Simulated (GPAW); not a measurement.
# Work function of Bi2Te3 quintuple layer monolayer at several levels

Wanted: work functions and dipole of Bi2Te3 quintuple layer monolayer, with the cost of each level. Where a layer proves gapped, the work function hangs on where the smearing puts the Fermi level, and the band edges take its place.

Main program and level: GPAW 26.7.0; GPAW, PAW setups; layer in a repeated cell with vacuum, relaxation of atoms and in-plane cell, in the first sound run; inputs show where later runs differ.

## (1) Starting point

The cell holds 5 atoms: 3 Te and 2 Bi. Its edges and angles: a = 4.440 Å, b = 4.440 Å, c = 25.200 Å, α = 90.0°, β = 90.0°, γ = 120.0°. Vacuum lies along c.

## (2) Relaxation

The atoms are relaxed first, since the surface dipole, and with it the work function, follows the positions of the outer layers.

Contents of run.py:

```python
import json
import numpy as np
from ase import Atoms
from ase.filters import FrechetCellFilter
from ase.optimize import BFGS
from gpaw import GPAW, PW

slab = Atoms(
    ['Te', 'Bi', 'Te', 'Bi', 'Te'],
    positions=[
        [-0.00000, 2.56344, 9.00000],
        [2.22000, 1.28172, 10.65000],
        [0.00000, 0.00000, 12.60000],
        [-0.00000, 2.56344, 14.55000],
        [2.22000, 1.28172, 16.20000]],
    cell=[[4.44, 0.0, 0.0], [-2.22, 3.84515, 0.0], [0.0, 0.0, 25.2]],
    pbc=[True, True, True])

slab.calc = GPAW(mode=PW(600), xc='PBE', kpts={'size': (9, 9, 1), 'gamma': True},
                 occupations={'name': 'fermi-dirac', 'width': 0.05}, nbands='160%',
                 convergence={'density': 1e-05}, maxiter=200,
                 symmetry={'tolerance': 1e-3}, txt='slab.txt')
result = {}
# The in-plane cell is free; stress needs a cell that repeats along all three vectors
path = []
opt = BFGS(FrechetCellFilter(slab, mask=[1, 1, 0, 0, 0, 1]), maxstep=0.2)
opt.attach(lambda: path.append((slab.get_potential_energy(), slab.positions.tolist(), slab.get_forces().tolist())))
result['relaxed'] = bool(opt.run(fmax=0.02, steps=45))
result['path'] = path
result['cell'] = slab.cell.tolist()
print('in-plane lattice', slab.cell.cellpar().round(4)[[0, 1, 5]])
energy = slab.get_potential_energy()
fermi = slab.calc.get_fermi_level()
v = slab.calc.get_electrostatic_potential().mean((0, 1)) - fermi
n = slab.calc.get_pseudo_density().mean((0, 1))
L = slab.cell[2, 2]
z = np.arange(len(v)) * L / len(v)
low, high = slab.positions[:, 2].min(), slab.positions[:, 2].max()
below, above = np.interp([low - 6.8, high + 6.8], z, v)
slopes = [np.interp(x, z, np.gradient(v, z)) for x in (low - 6.8, high + 6.8)]
eps = np.array([[slab.calc.get_eigenvalues(k, s) for k in range(len(slab.calc.get_ibz_k_points()))]
                for s in range(slab.calc.get_number_of_spins())]) - fermi
top, bottom = eps[eps < 0].max(), eps[eps > 0].min()
dipole = slab.get_dipole_moment()[2]
print(f'energy {energy:.4f} eV, Fermi level {fermi:.4f} eV, dipole {dipole:.5f} e A')
print(f'potential 6.8 A off the faces, from the Fermi level: lower {below:.4f} eV, upper {above:.4f} eV')
print(f'slope of the potential there: lower {slopes[0]:.5f}, upper {slopes[1]:.5f} eV/A')
print(f'nearest levels on the mesh: {top:.4f} and {bottom:.4f} eV')
print('magnetic moment', round(slab.get_magnetic_moment(), 3))
result.update(energy=energy, fermi=fermi, dipole=dipole, below=below, above=above, slopes=slopes, edges=[top, bottom],
              z=z.tolist(), v=v.tolist(), n=n.tolist(), positions=slab.positions.tolist(),
              forces=slab.get_forces(apply_constraint=False).tolist(), moments=slab.get_magnetic_moments().tolist())
json.dump(result, open('result.json', 'w'))
```

The run is started by

```bash
$ OMP_NUM_THREADS=1 OPENBLAS_NUM_THREADS=1 python run.py
```

What it wrote:

```text
Step          Energy          fmax
BFGS:    0      -20.037400        0.397850
BFGS:    1      -20.044160        0.355613
BFGS:    2      -20.074396        0.265006
BFGS:    3      -20.076951        0.259425
BFGS:    4      -20.085552        0.164367
BFGS:    5      -20.089821        0.169084
BFGS:    6      -20.092029        0.140362
BFGS:    7      -20.093337        0.115422
BFGS:    8      -20.095901        0.152623
BFGS:    9      -20.099989        0.163924
BFGS:   10      -20.104477        0.113425
BFGS:   11      -20.106476        0.037871
BFGS:   12      -20.106822        0.007988
in-plane lattice [  4.4219   4.4219 120.    ]
energy -20.1068 eV, Fermi level -0.6355 eV, dipole -0.00100 e A
potential 6.8 A off the faces, from the Fermi level: lower 4.9088 eV, upper 4.9088 eV
slope of the potential there: lower 0.00008, upper -0.00008 eV/A
nearest levels on the mesh: -0.5291 and 0.4001 eV
magnetic moment 0.0
```

Run time: 29 min. Hardware: 1 thread of Arm Neoverse V1, shared host; peak memory 0.67 GiB.

Numbers from this step:

- dipole along the normal: -1.00e-3 e·Å
- levels nearest the Fermi level on the mesh: -0.5291, 0.4001 eV from the Fermi level

The electrostatic potential energy of an electron (without an applied field's), less the Fermi level, planar mean oscillates, so the rows of the table below give means over windows of 2.01 Å about each position, cut where the curve ends. Its maxima inside the range that stand out by 2 % of the span (Å: eV): 9.6: -3.44, 11.6: -0.562, 13.6: -0.562, 15.6: -3.44. Its minima: 8.8: -11.9, 10.5: -12.7, 12.6: -11.7, 14.7: -12.7, 16.4: -11.9.

Table of electrostatic potential energy of an electron (without an applied field's), less the Fermi level, planar mean by z; means over each step:

z (Å), electrostatic potential energy of an electron (without an applied field's), less the Fermi level, planar mean (eV) and a bar from the least value:
```
     1.00        4.9 ##############################
     3.01        4.9 ##############################
     5.02        4.9 ##############################
     7.03        4.0 ############################
     9.04       -6.4 ###
    11.05       -6.1 ####
    13.06       -5.4 #####
    15.07       -7.6 
    17.08       -2.6 ############
    19.09        4.8 ##############################
    21.10        4.9 ##############################
    23.11        4.9 ##############################
```

The pseudo valence density, planar mean oscillates, so the rows of the table below give means over windows of 2.28 Å about each position, cut where the curve ends. Its maxima inside the range that stand out by 2 % of the span (Å: e/Å³): 8.2: 0.191, 10.5: 0.872, 12.1: 0.224, 13.1: 0.224, 14.7: 0.872, 17.0: 0.191. Its minima: 8.8: 0.0817, 11.6: 0.183, 12.6: 0.0786, 13.7: 0.183, 16.4: 0.0817.

The pseudo valence density, planar mean by z; means over each step:

| z (Å) | pseudo valence density, planar mean (e/Å³) |
| --- | --- |
| 3.42 | 2.2e-6 |
| 5.70 | 0.00121 |
| 7.98 | 0.0969 |
| 10.26 | 0.429 |
| 12.54 | 0.179 |
| 14.82 | 0.428 |
| 17.10 | 0.108 |
| 19.38 | 0.00170 |
| 21.66 | 3.1e-6 |

The relaxation lowered the energy of the cell by 0.0694 eV (energies extrapolated to zero smearing; the optimiser's log prints free energies). The largest force left on a free atom is 0.0033 eV/Å.

## (3) Plane waves, PBE

With the geometry fixed, the planar mean of the potential gives the vacuum level on each side.

This step: GPAW, PAW setups; slab in vacuum (GPAW 26.7.0).

The cell differs from the one that the last finished run ended in (c 25.200 → 25.561 Å).

Changes to run.py since step 2:

```diff
@@ -3,4 +3,2 @@
 from ase import Atoms
-from ase.filters import FrechetCellFilter
-from ase.optimize import BFGS
 from gpaw import GPAW, PW
@@ -10,23 +8,16 @@
     positions=[
-        [-0.00000, 2.56344, 9.00000],
-        [2.22000, 1.28172, 10.65000],
-        [0.00000, 0.00000, 12.60000],
-        [-0.00000, 2.56344, 14.55000],
-        [2.22000, 1.28172, 16.20000]],
-    cell=[[4.44, 0.0, 0.0], [-2.22, 3.84515, 0.0], [0.0, 0.0, 25.2]],
-    pbc=[True, True, True])
+        [-0.00000, 2.55298, 9.00000],
+        [2.21094, 1.27649, 10.71829],
+        [0.00000, -0.00000, 12.78066],
+        [-0.00000, 2.55298, 14.84303],
+        [2.21094, 1.27649, 16.56132]],
+    cell=[[4.42188, -0.0, 0.0], [-2.21094, 3.82946, 0.0], [0.0, 0.0, 25.5613]],
+    pbc=[True, True, False])
 
-slab.calc = GPAW(mode=PW(600), xc='PBE', kpts={'size': (9, 9, 1), 'gamma': True},
+slab.calc = GPAW(mode=PW(400), xc='PBE', kpts={'size': (9, 9, 1), 'gamma': True},
                  occupations={'name': 'fermi-dirac', 'width': 0.05}, nbands='160%',
                  convergence={'density': 1e-05}, maxiter=200,
+                 poissonsolver={'dipolelayer': 'xy'},
                  symmetry={'tolerance': 1e-3}, txt='slab.txt')
 result = {}
-# The in-plane cell is free; stress needs a cell that repeats along all three vectors
-path = []
-opt = BFGS(FrechetCellFilter(slab, mask=[1, 1, 0, 0, 0, 1]), maxstep=0.2)
-opt.attach(lambda: path.append((slab.get_potential_energy(), slab.positions.tolist(), slab.get_forces().tolist())))
-result['relaxed'] = bool(opt.run(fmax=0.02, steps=45))
-result['path'] = path
-result['cell'] = slab.cell.tolist()
-print('in-plane lattice', slab.cell.cellpar().round(4)[[0, 1, 5]])
 energy = slab.get_potential_energy()
```

What it wrote:

```text
energy -19.9888 eV, Fermi level -0.6951 eV, dipole -0.00065 e A
potential 6.8 A off the faces, from the Fermi level: lower 4.9108 eV, upper 4.9064 eV
slope of the potential there: lower 0.00007, upper -0.00007 eV/A
nearest levels on the mesh: -0.5293 and 0.4004 eV
magnetic moment 0.0
```

Run time: 80 s. Hardware: 1 thread; peak memory 0.29 GiB.

Numbers from this step:

| Property | Result |
| --- | --- |
| dipole along the normal | -6.53e-4 e·Å |
| levels nearest the Fermi level on the mesh | -0.5293, 0.4004 eV from the Fermi level |
| upper work function | 4.906 eV |
| lower work function | 4.911 eV |
| upper ionisation energy | 5.436 eV |

The electrostatic potential energy of an electron (without an applied field's), less the Fermi level, planar mean oscillates, so the rows of the table below give means over windows of 2.02 Å about each position, cut where the curve ends. Its maxima inside the range that stand out by 2 % of the span (Å: eV): 9.8: -3.45, 11.8: -0.567, 13.7: -0.568, 15.8: -3.45. Its minima: 9.1: -11.9, 10.8: -12.6, 12.8: -11.7, 14.8: -12.6, 16.5: -11.9.

Electrostatic potential energy of an electron (without an applied field's), less the Fermi level, planar mean against z; means over each step:

| z (Å) | electrostatic potential energy of an electron (without an applied field's), less the Fermi level, planar mean (eV) |
| --- | --- |
| 1.01 | 4.91 |
| 3.03 | 4.91 |
| 5.05 | 4.91 |
| 7.07 | 4.32 |
| 9.09 | -5.95 |
| 11.11 | -6.22 |
| 13.13 | -5.41 |
| 15.15 | -7.35 |
| 17.17 | -3.18 |
| 19.19 | 4.82 |
| 21.21 | 4.91 |
| 23.23 | 4.91 |
| 25.25 | 4.91 |

The pseudo valence density, planar mean oscillates, so the rows of the table below give means over windows of 2.13 Å about each position, cut where the curve ends. Its maxima inside the range that stand out by 2 % of the span (Å: e/Å³): 8.5: 0.196, 10.7: 0.859, 12.1: 0.219, 13.4: 0.219, 14.9: 0.859, 17.0: 0.196. Its minima: 8.9: 0.0795, 11.7: 0.184, 12.8: 0.0786, 13.8: 0.184, 16.6: 0.0795.

Table of pseudo valence density, planar mean by z; means over each step:

| z (Å) | pseudo valence density, planar mean (e/Å³) |
| --- | --- |
| 3.19 | 0 |
| 5.32 | 2.2e-4 |
| 7.46 | 0.0561 |
| 9.58 | 0.290 |
| 11.71 | 0.319 |
| 13.84 | 0.319 |
| 15.97 | 0.290 |
| 18.11 | 0.0562 |
| 20.23 | 2.2e-4 |
| 22.36 | 0 |

The layer is gapped, so the Fermi level lies somewhere inside the gap, set by smearing and numerics, and these work functions are no property of the material; the band edges below the vacuum level are. The potential is flat to 6.9e-5 eV/Å where it is read, so the vacuum is wide enough.

## (4) Self-consistent run: xc = "vdW-DF2"

The same geometry under vdW-DF2, to see how far the functional moves the levels against the vacuum (the van der Waals functionals take revPBE setups).

Changes to run.py since step 3:

```diff
@@ -16,3 +16,3 @@
 
-slab.calc = GPAW(mode=PW(400), xc='PBE', kpts={'size': (9, 9, 1), 'gamma': True},
+slab.calc = GPAW(mode=PW(400), xc='vdW-DF2', kpts={'size': (9, 9, 1), 'gamma': True},
                  occupations={'name': 'fermi-dirac', 'width': 0.05}, nbands='160%',
```

What it wrote:

```text
energy -669.4508 eV, Fermi level -0.8225 eV, dipole -0.00065 e A
potential 6.8 A off the faces, from the Fermi level: lower 5.2199 eV, upper 5.2155 eV
slope of the potential there: lower 0.00005, upper -0.00005 eV/A
nearest levels on the mesh: -0.5532 and 0.4190 eV
magnetic moment 0.0
```

Run time: 97 s. Hardware: 1 thread; peak memory 0.56 GiB.

Numbers from this step:

| Item | Value |
| --- | --- |
| dipole along the normal | -6.51e-4 e·Å |
| levels nearest the Fermi level on the mesh | -0.5532, 0.4190 eV from the Fermi level |
| upper work function | 5.216 eV |
| lower work function | 5.220 eV |
| upper ionisation energy | 5.769 eV |

The electrostatic potential energy of an electron (without an applied field's), less the Fermi level, planar mean oscillates, so the rows of the table below give means over windows of 2.02 Å about each position, cut where the curve ends. Its maxima inside the range that stand out by 2 % of the span (Å: eV): 9.8: -3.63, 11.8: -0.766, 13.7: -0.767, 15.8: -3.63. Its minima: 9.1: -12.0, 10.8: -12.9, 12.8: -11.8, 14.8: -12.9, 16.5: -12.0.

The electrostatic potential energy of an electron (without an applied field's), less the Fermi level, planar mean by z; means over each step:

| z (Å) | electrostatic potential energy of an electron (without an applied field's), less the Fermi level, planar mean (eV) |
| --- | --- |
| 1.01 | 5.22 |
| 3.03 | 5.22 |
| 5.05 | 5.22 |
| 7.07 | 4.56 |
| 9.09 | -6.02 |
| 11.11 | -6.45 |
| 13.13 | -5.58 |
| 15.15 | -7.57 |
| 17.17 | -3.14 |
| 19.19 | 5.11 |
| 21.21 | 5.21 |
| 23.23 | 5.22 |
| 25.25 | 5.22 |

The pseudo valence density, planar mean oscillates, so the rows of the table below give means over windows of 2.13 Å about each position, cut where the curve ends. Its maxima inside the range that stand out by 2 % of the span (Å: e/Å³): 8.5: 0.196, 10.7: 0.859, 12.1: 0.220, 13.4: 0.220, 14.9: 0.859, 17.0: 0.196. Its minima: 8.9: 0.0792, 11.7: 0.184, 12.8: 0.0793, 13.8: 0.184, 16.6: 0.0792.

The pseudo valence density, planar mean by z; means over each step:

| z (Å) | pseudo valence density, planar mean (e/Å³) |
| --- | --- |
| 3.19 | 1.8e-6 |
| 5.32 | 2.8e-4 |
| 7.46 | 0.0565 |
| 9.58 | 0.289 |
| 11.71 | 0.319 |
| 13.84 | 0.319 |
| 15.97 | 0.290 |
| 18.11 | 0.0566 |
| 20.23 | 2.9e-4 |
| 22.36 | 1.8e-6 |

Force by atom:

| atom | x (eV/Å) | y (eV/Å) | z (eV/Å) | size |
| --- | --- | --- | --- | --- |
| Te1 | 0.000 | 0.000 | -0.665 | 0.665 |
| Bi2 | 0.000 | 0.000 | 0.047 | 0.047 |
| Te3 | 0.000 | 0.000 | 0.000 | 0.000 |
| Bi4 | 0.000 | 0.000 | -0.047 | 0.047 |
| Te5 | 0.000 | 0.000 | 0.665 | 0.665 |

The highest filled level lies 0.553 eV under the Fermi level, so the ionisation energy from the upper face is 5.216 + 0.553 = 5.769 eV, against 5.436 eV in the base run.

## (5) Self-consistent run: xc = "revPBE"

The same geometry under revPBE, to see how far the functional moves the levels against the vacuum.

Changes to run.py since step 4:

```diff
@@ -16,3 +16,3 @@
 
-slab.calc = GPAW(mode=PW(400), xc='vdW-DF2', kpts={'size': (9, 9, 1), 'gamma': True},
+slab.calc = GPAW(mode=PW(400), xc='revPBE', kpts={'size': (9, 9, 1), 'gamma': True},
                  occupations={'name': 'fermi-dirac', 'width': 0.05}, nbands='160%',
```

What it wrote:

```text
energy -18.5721 eV, Fermi level -0.5936 eV, dipole -0.00065 e A
potential 6.8 A off the faces, from the Fermi level: lower 4.8047 eV, upper 4.8003 eV
slope of the potential there: lower 0.00007, upper -0.00007 eV/A
nearest levels on the mesh: -0.5520 and 0.4227 eV
magnetic moment 0.0
```

Elapsed: 81 s, on 1 thread; peak memory 0.29 GiB.

Numbers from this step:

| Property | Result |
| --- | --- |
| dipole along the normal | -6.50e-4 e·Å |
| levels nearest the Fermi level on the mesh | -0.5520, 0.4227 eV from the Fermi level |
| upper work function | 4.800 eV |
| lower work function | 4.805 eV |
| upper ionisation energy | 5.352 eV |

The highest filled level lies 0.552 eV under the Fermi level, so the ionisation energy from the upper face is 4.800 + 0.552 = 5.352 eV, against 5.436 eV in the base run.

## (6) Self-consistent run: xc = "RPBE"

The same geometry under RPBE, to see how far the functional moves the levels against the vacuum.

Changes to run.py since step 5:

```diff
@@ -16,3 +16,3 @@
 
-slab.calc = GPAW(mode=PW(400), xc='revPBE', kpts={'size': (9, 9, 1), 'gamma': True},
+slab.calc = GPAW(mode=PW(400), xc='RPBE', kpts={'size': (9, 9, 1), 'gamma': True},
                  occupations={'name': 'fermi-dirac', 'width': 0.05}, nbands='160%',
```

What it wrote:

```text
energy -18.3665 eV, Fermi level -0.5760 eV, dipole -0.00065 e A
potential 6.8 A off the faces, from the Fermi level: lower 4.8000 eV, upper 4.7956 eV
slope of the potential there: lower 0.00007, upper -0.00007 eV/A
nearest levels on the mesh: -0.5593 and 0.4300 eV
magnetic moment 0.0
```

It took 80 s on 1 thread; peak memory 0.29 GiB.

Numbers from this step:

```
dipole along the normal                    : -6.49e-4 e·Å
levels nearest the Fermi level on the mesh : -0.5593, 0.4300 eV from the Fermi level
upper work function                        : 4.796 eV
lower work function                        : 4.800 eV
upper ionisation energy                    : 5.355 eV
```

The electrostatic potential energy of an electron (without an applied field's), less the Fermi level, planar mean oscillates, so the rows of the table below give means over windows of 2.02 Å about each position, cut where the curve ends. Its maxima inside the range that stand out by 2 % of the span (Å: eV): 9.8: -3.58, 11.8: -0.704, 13.7: -0.705, 15.8: -3.58. Its minima: 9.1: -12.0, 10.8: -12.8, 12.8: -11.8, 14.8: -12.8, 16.5: -12.0.

Table of electrostatic potential energy of an electron (without an applied field's), less the Fermi level, planar mean by z; means over each step:

| z (Å) | electrostatic potential energy of an electron (without an applied field's), less the Fermi level, planar mean (eV) |
| --- | --- |
| 1.01 | 4.80 |
| 3.03 | 4.80 |
| 5.05 | 4.80 |
| 7.07 | 4.21 |
| 9.09 | -6.07 |
| 11.11 | -6.36 |
| 13.13 | -5.54 |
| 15.15 | -7.49 |
| 17.17 | -3.30 |
| 19.19 | 4.71 |
| 21.21 | 4.80 |
| 23.23 | 4.80 |
| 25.25 | 4.80 |

The highest filled level lies 0.559 eV under the Fermi level, so the ionisation energy from the upper face is 4.796 + 0.559 = 5.355 eV, against 5.436 eV in the base run.

## (7) OptPBE vdW: xc = "optPBE-vdW"

The same geometry under optPBE-vdW, to see how far the functional moves the levels against the vacuum (the van der Waals functionals take revPBE setups).

Changes to run.py since step 6:

```diff
@@ -16,3 +16,3 @@
 
-slab.calc = GPAW(mode=PW(400), xc='RPBE', kpts={'size': (9, 9, 1), 'gamma': True},
+slab.calc = GPAW(mode=PW(400), xc='optPBE-vdW', kpts={'size': (9, 9, 1), 'gamma': True},
                  occupations={'name': 'fermi-dirac', 'width': 0.05}, nbands='160%',
```

What it wrote:

```text
energy -95.8575 eV, Fermi level -0.7954 eV, dipole -0.00065 e A
potential 6.8 A off the faces, from the Fermi level: lower 5.0926 eV, upper 5.0882 eV
slope of the potential there: lower 0.00007, upper -0.00007 eV/A
nearest levels on the mesh: -0.5523 and 0.4216 eV
magnetic moment 0.0
```

Run time: 1.7 min. Hardware: 1 thread; peak memory 0.56 GiB.

This step gave:

| Property | Result |
| --- | --- |
| dipole along the normal | -6.51e-4 e·Å |
| levels nearest the Fermi level on the mesh | -0.5523, 0.4216 eV from the Fermi level |
| upper work function | 5.088 eV |
| lower work function | 5.093 eV |
| upper ionisation energy | 5.640 eV |

The highest filled level lies 0.552 eV under the Fermi level, so the ionisation energy from the upper face is 5.088 + 0.552 = 5.640 eV, against 5.436 eV in the base run.

[end of part 1 of 2]

[Logs are printed without paths, hosts, clocks, repeated set-up lines and the standing remarks that a program may print on its own settings, such as how far it seeks lower states.]

[Hosts, paths, dates, database ids (printed as entryN), source tags and the programs' standing remarks are cut or masked in the printed files.]
